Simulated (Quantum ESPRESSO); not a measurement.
## Carriers in GaP

How do electrons and holes move in GaP? Find the band edges, their curvature and the transport coefficients against doping.

Main program and level: Quantum ESPRESSO 7.5; DFT PBEsol, scalar-relativistic, plane waves, GBRV ultrasoft pseudopotentials.

## 1. The starting structure

It takes space group F-43m (No. 216, cubic). Conventional cell: a = 5.451 Å, b = 5.451 Å, c = 5.451 Å, α = 90.00°, β = 90.00°, γ = 90.00°. Nearest to P lie 4 Ga at 2.36 Å. Nearest to Ga lie 4 P at 2.36 Å. Farther neighbours are not listed.

## 2. A first look on a coarse mesh

A coarse mesh with broad smearing shows cheaply whether there is a gap and how far the cell is from rest. The later settings follow from it.

Input file probe.in:

```
&control
   calculation = 'scf'
   prefix = 'x'
   outdir = './tmp'
   pseudo_dir = './pseudo'
   tprnfor = .true.
   tstress = .true.
   verbosity = 'high'
/
&system
   ibrav = 0
   nat = 2
   ntyp = 2
   ecutwfc = 45.0
   ecutrho = 270.0
   occupations = 'smearing'
   smearing = 'gaussian'
   degauss = 0.01
/
&electrons
   conv_thr = 1.0d-07
   mixing_beta = 0.7
   electron_maxstep = 100
/
ATOMIC_SPECIES
 P      30.9738  P.upf
 Ga     69.7230  Ga.upf
CELL_PARAMETERS angstrom
     0.000000000    2.725500000    2.725500000
     2.725500000    0.000000000    2.725500000
     2.725500000    2.725500000    0.000000000
ATOMIC_POSITIONS crystal
 P      0.000000000   0.000000000   0.000000000
 Ga     0.250000000   0.250000000   0.250000000
K_POINTS automatic
 6 6 6 0 0 0
```

Started as:

```bash
$ OMP_NUM_THREADS=1 mpirun -n 4 pw.x -nk 4 -in probe.in > probe.out
```

What it wrote:

```text
Program PWSCF v.7.5

     This program is part of the open-source Quantum ESPRESSO suite
     for quantum simulation of materials; please cite
         "P. Giannozzi et al., J. Phys.:Condens. Matter 21 395502 (2009);
         "P. Giannozzi et al., J. Phys.:Condens. Matter 29 465901 (2017);
         "P. Giannozzi et al., J. Chem. Phys. 152 154105 (2020);
     in publications or presentations arising from this work. More details at

     Message from routine setup:
     using ibrav=0 with symmetry is DISCOURAGED, use correct ibrav instead

     G-vector sticks info
     --------------------
     sticks:   dense  smooth     PW     G-vecs:    dense   smooth      PW
     Sum         979     661    199                20395    11113    1917

     Using Slab Decomposition

     bravais-lattice index     =            0
     lattice parameter (alat)  =       7.2838  a.u.
     unit-cell volume          =     273.2531 (a.u.)^3
     number of atoms/cell      =            2
     number of atomic types    =            2
     number of electrons       =        24.00
     number of Kohn-Sham states=           16
     kinetic-energy cutoff     =      45.0000  Ry
     charge density cutoff     =     270.0000  Ry
     scf convergence threshold =      1.0E-07
     mixing beta               =       0.7000
     number of iterations used =            8  plain     mixing
     Exchange-correlation= SLA  PW   PSX  PSC
                           (   1   4  10   8   0   0   0)

     celldm(1)=   7.283834  celldm(2)=   0.000000  celldm(3)=   0.000000
     celldm(4)=   0.000000  celldm(5)=   0.000000  celldm(6)=   0.000000

     crystal axes: (cart. coord. in units of alat)
               a(1) = (   0.000000   0.707107   0.707107 )
               a(2) = (   0.707107   0.000000   0.707107 )
               a(3) = (   0.707107   0.707107   0.000000 )

     reciprocal axes: (cart. coord. in units 2 pi/alat)
               b(1) = ( -0.707107  0.707107  0.707107 )
               b(2) = (  0.707107 -0.707107  0.707107 )
               b(3) = (  0.707107  0.707107 -0.707107 )

     PseudoPot. # 1 for P  read from file:
     ./pseudo/P.upf
     Pseudo is Ultrasoft + core correction, Zval =  5.0
     Using radial grid of  903 points,  6 beta functions with:
                l(1) =   0
                l(2) =   0
                l(3) =   1
                l(4) =   1
                l(5) =   2
                l(6) =   2
     Q(r) pseudized with  8 coefficients,  rinner =    1.300   1.300   1.300
                                                       1.300   1.300

     PseudoPot. # 2 for Ga read from file:
     ./pseudo/Ga.upf
     Pseudo is Ultrasoft + core correction, Zval = 19.0
     Using radial grid of  871 points,  6 beta functions with:
                l(1) =   0
                l(2) =   0
                l(3) =   1
                l(4) =   1
                l(5) =   2
                l(6) =   2
     Q(r) pseudized with  8 coefficients,  rinner =    1.250   1.250   1.250
                                                       1.250   1.250

     atomic species   valence    mass     pseudopotential
     P                 5.00    30.97380     P ( 1.00)
     Ga               19.00    69.72300     Ga( 1.00)

     24 Sym. Ops. (no inversion) found

                                    s                        frac. trans.

      isym =  1     identity

 cryst.   s( 1) = (     1          0          0      )
                  (     0          1          0      )
                  (     0          0          1      )

 cart.    s( 1) = (  1.0000000 -0.0000000  0.0000000 )
                  ( -0.0000000  1.0000000  0.0000000 )
                  ( -0.0000000  0.0000000  1.0000000 )

      isym =  2     180 deg rotation - cart. axis [0,0,1]

 cryst.   s( 2) = (     0          1         -1      )
                  (     1          0         -1      )
                  (     0          0         -1      )

 cart.    s( 2) = ( -1.0000000  0.0000000  0.0000000 )
                  (  0.0000000 -1.0000000  0.0000000 )
                  (  0.0000000 -0.0000000  1.0000000 )

      isym =  3     180 deg rotation - cart. axis [0,1,0]

 cryst.   s( 3) = (     0         -1          1      )
                  (     0         -1          0      )
                  (     1         -1          0      )

 cart.    s( 3) = ( -1.0000000 -0.0000000 -0.0000000 )
                  (  0.0000000  1.0000000 -0.0000000 )
                  (  0.0000000  0.0000000 -1.0000000 )

      isym =  4     180 deg rotation - cart. axis [1,0,0]

 cryst.   s( 4) = (    -1          0          0      )
                  (    -1          0          1      )
                  (    -1          1          0      )

 cart.    s( 4) = (  1.0000000  0.0000000 -0.0000000 )
                  ( -0.0000000 -1.0000000 -0.0000000 )
                  ( -0.0000000 -0.0000000 -1.0000000 )

      isym =  5     120 deg rotation - cart. axis [-1,-1,-1]

 cryst.   s( 5) = (     0          0          1      )
[...]
cart.    s( 5) = (  0.0000000  1.0000000 -0.0000000 )
[...]
isym =  6     120 deg rotation - cart. axis [-1,1,1]

 cryst.   s( 6) = (     1         -1          0      )
[...]
cart.    s( 6) = ( -0.0000000 -1.0000000 -0.0000000 )
[...]
isym =  7     120 deg rotation - cart. axis [1,1,-1]

 cryst.   s( 7) = (    -1          1          0      )
[...]
cart.    s( 7) = ( -0.0000000  1.0000000  0.0000000 )
[...]
isym =  8     120 deg rotation - cart. axis [1,-1,1]

 cryst.   s( 8) = (     0          0         -1      )
[...]
cart.    s( 8) = (  0.0000000 -1.0000000  0.0000000 )
[...]
isym =  9     120 deg rotation - cart. axis [1,1,1]

 cryst.   s( 9) = (     0          1          0      )
[...]
cart.    s( 9) = ( -0.0000000  0.0000000  1.0000000 )
[...]
isym = 10     120 deg rotation - cart. axis [-1,1,-1]

 cryst.   s(10) = (    -1          0          1      )
[...]
cart.    s(10) = (  0.0000000 -0.0000000  1.0000000 )
[...]
isym = 11     120 deg rotation - cart. axis [1,-1,-1]

 cryst.   s(11) = (     1          0         -1      )
[...]
cart.    s(11) = (  0.0000000  0.0000000 -1.0000000 )
[...]
isym = 12     120 deg rotation - cart. axis [-1,-1,1]

 cryst.   s(12) = (     0         -1          0      )
[...]
-86.2238 -86.2238 -86.2237  -6.8890  -6.8573  -6.8573  -6.7638  -6.7638
    -4.5249   5.2228   7.2632   7.2632   9.9718  12.0105  12.0105  12.5787

     occupation numbers
     1.0000   1.0000   1.0000   1.0000   1.0000   1.0000   1.0000   1.0000
     1.0000   1.0000   1.0000   1.0000   0.0000   0.0000   0.0000   0.0000

          k = 0.2357 0.2357-0.2357 (  1399 PWs)   bands (ev):

   -86.2238 -86.2238 -86.2237  -6.9304  -6.8445  -6.8445  -6.7603  -6.7603
    -3.5677   2.3865   6.7233   6.7233   9.4458  12.3796  12.3796  15.1104

     occupation numbers
     1.0000   1.0000   1.0000   1.0000   1.0000   1.0000   1.0000   1.0000
     1.0000   1.0000   1.0000   1.0000   0.0000   0.0000   0.0000   0.0000

          k =-0.3536-0.3536 0.3536 (  1404 PWs)   bands (ev):

   -86.2240 -86.2237 -86.2237  -6.9491  -6.8401  -6.8401  -6.7564  -6.7564
    -2.7908   0.9451   6.5109   6.5109   9.2175  12.2777  12.2777  15.7211

     occupation numbers
     1.0000   1.0000   1.0000   1.0000   1.0000   1.0000   1.0000   1.0000
     1.0000   1.0000   1.0000   1.0000   0.0000   0.0000   0.0000   0.0000

          k = 0.2357 0.0000-0.0000 (  1383 PWs)   bands (ev):

[...]
occupation numbers
[...]
k = 0.3536 0.1179-0.1179 (  1384 PWs)   bands (ev):

[...]
occupation numbers
[...]
k =-0.2357-0.4714 0.4714 (  1398 PWs)   bands (ev):

[...]
occupation numbers
[...]
k =-0.1179-0.3536 0.3536 (  1398 PWs)   bands (ev):

[...]
occupation numbers
[...]
k = 0.0000-0.2357 0.2357 (  1380 PWs)   bands (ev):

[...]
occupation numbers
[...]
k = 0.4714 0.0000-0.0000 (  1379 PWs)   bands (ev):

[...]
occupation numbers
[...]
k =-0.1179-0.5893 0.5893 (  1386 PWs)   bands (ev):

[...]
occupation numbers
[...]
k =-0.0000-0.4714 0.4714 (  1386 PWs)   bands (ev):

[...]
occupation numbers
[...]
k =-0.7071 0.0000 0.0000 (  1362 PWs)   bands (ev):

[...]
occupation numbers
[...]
k =-0.2357-0.4714 0.7071 (  1392 PWs)   bands (ev):

[...]
occupation numbers
[...]
k =-0.1179-0.3536 0.5893 (  1400 PWs)   bands (ev):

   -86.2238 -86.2238 -86.2236  -6.9600  -6.8304  -6.8122  -6.7751  -6.7562
    -2.1175   1.1948   3.8983   5.1303  11.4748  12.0850  13.9093  15.3565

     occupation numbers
     1.0000   1.0000   1.0000   1.0000   1.0000   1.0000   1.0000   1.0000
     1.0000   1.0000   1.0000   1.0000   0.0000   0.0000   0.0000   0.0000

          k =-0.7071 0.2357 0.0000 (  1396 PWs)   bands (ev):

   -86.2238 -86.2236 -86.2236  -6.9709  -6.8188  -6.8042  -6.7851  -6.7506
    -1.8071   0.9828   4.2180   4.3273  11.0025  11.2054  15.1010  15.1266

     occupation numbers
     1.0000   1.0000   1.0000   1.0000   1.0000   1.0000   1.0000   1.0000
     1.0000   1.0000   1.0000   1.0000   0.0000   0.0000   0.0000   0.0000

     the Fermi energy is     8.2292 ev

!    total energy              =    -430.52992438 Ry
     estimated scf accuracy    <       0.00000006 Ry
     smearing contrib. (-TS)   =      -0.00000000 Ry
     internal energy E=F+TS    =    -430.52992438 Ry

     The total energy is F=E-TS. E is the sum of the following terms:
     one-electron contribution =    -396.47319987 Ry
     hartree contribution      =     206.44205537 Ry
     xc contribution           =     -53.90099376 Ry
     ewald contribution        =    -186.59778612 Ry

     convergence has been achieved in  10 iterations

     Forces acting on atoms (cartesian axes, Ry/au):

     atom    1 type  1   force =     0.00000000    0.00000000   -0.00000000
     atom    2 type  2   force =     0.00000000    0.00000000    0.00000000
     The non-local contrib.  to forces
     atom    1 type  1   force =    -0.00000000   -0.00000000    0.00000000
     atom    2 type  2   force =     0.00000000   -0.00000000    0.00000000
     The ionic contribution  to forces
     atom    1 type  1   force =     0.00000000   -0.00000000   -0.00000000
     atom    2 type  2   force =    -0.00000000    0.00000000   -0.00000000
     The local contribution  to forces
     atom    1 type  1   force =    -0.00000000    0.00000000    0.00000000
     atom    2 type  2   force =     0.00000000    0.00000000    0.00000000
     The core correction contribution to forces
     atom    1 type  1   force =     0.00000000    0.00000000   -0.00000000
     atom    2 type  2   force =     0.00000000    0.00000000    0.00000000
     The Hubbard contrib.    to forces
     atom    1 type  1   force =     0.00000000    0.00000000    0.00000000
     atom    2 type  2   force =     0.00000000    0.00000000    0.00000000
     The SCF correction term to forces
     atom    1 type  1   force =    -0.00000000   -0.00000000   -0.00000000
     atom    2 type  2   force =    -0.00000000    0.00000000    0.00000000

     Total force =     0.000000     Total SCF correction =     0.000000

     Computing stress (Cartesian axis) and pressure

          total   stress  (Ry/bohr**3)                   (kbar)     P=      -15.46
  -0.00010508  -0.00000000  -0.00000000          -15.46       -0.00       -0.00
  -0.00000000  -0.00010508  -0.00000000           -0.00      -15.46       -0.00
  -0.00000000  -0.00000000  -0.00010508           -0.00       -0.00      -15.46

     kinetic stress (kbar)   9961.19      0.00      0.00
                                0.00   9961.19      0.00
                                0.00      0.00   9961.19

     local   stress (kbar) -12006.09      0.00     -0.00
                                0.00 -12006.09      0.00
                               -0.00      0.00 -12006.09

     nonloc. stress (kbar)   6396.99     -0.00     -0.00
                               -0.00   6396.99     -0.00
                               -0.00     -0.00   6396.99

     hartree stress (kbar)  37045.84      0.00     -0.00
                                0.00  37045.84     -0.00
                               -0.00     -0.00  37045.84

     exc-cor stress (kbar)  -2365.23      0.00     -0.00
                                0.00  -2365.23     -0.00
                               -0.00     -0.00  -2365.23

     corecor stress (kbar)  -5563.35     -0.00     -0.00
                               -0.00  -5563.35     -0.00
                               -0.00     -0.00  -5563.35

     ewald   stress (kbar) -33484.80      0.00      0.00
                                0.00 -33484.80      0.00
                                0.00      0.00 -33484.80

     hubbard stress (kbar)      0.00      0.00      0.00
                                0.00      0.00      0.00
                                0.00      0.00      0.00

     DFT-D   stress (kbar)      0.00      0.00      0.00
[...]
XDM     stress (kbar)      0.00      0.00      0.00
[...]
dft-nl  stress (kbar)      0.00      0.00      0.00
                                0.00      0.00      0.00
                                0.00      0.00      0.00

     TS-vdW  stress (kbar)      0.00      0.00      0.00
                                0.00      0.00      0.00
                                0.00      0.00      0.00

     MDB     stress (kbar)      0.00      0.00      0.00
                                0.00      0.00      0.00
                                0.00      0.00      0.00

     3D-RISM stress (kbar)      0.00      0.00      0.00
                                0.00      0.00      0.00
                                0.00      0.00      0.00

     Writing all to output data dir ./tmp/x.save/ :
     XML data file, charge density, pseudopotentials, collected wavefunctions

   JOB DONE.
```

The job ended after 3.4 s (4 MPI ranks of Intel Xeon Platinum 8559C (Emerald Rapids), shared host; peak memory 0.08 GiB; 13 s of CPU time).

Numbers from this step:

```
free energy                  : -5857.6580 eV
energy per atom              : -2928.8290 eV
volume per atom              : 20.25 Å³
pressure                     : -1.546 GPa
gap on the ground-state mesh : 1.514 eV
```

The cell starts stretched (-1.5 GPa), and the mesh shows a gap of 1.51 eV.

(Continued in part 2 of 6.)

[Launcher and loader lines and one remark on files are left out of these logs.]

[Logs are printed without paths, hosts, clocks, repeated set-up lines and the standing remarks that a program may print on its own settings, such as how far it seeks lower states.]

[Hosts, paths, dates, database ids (printed as entryN), source tags and the programs' standing remarks are cut or masked in the printed files.]
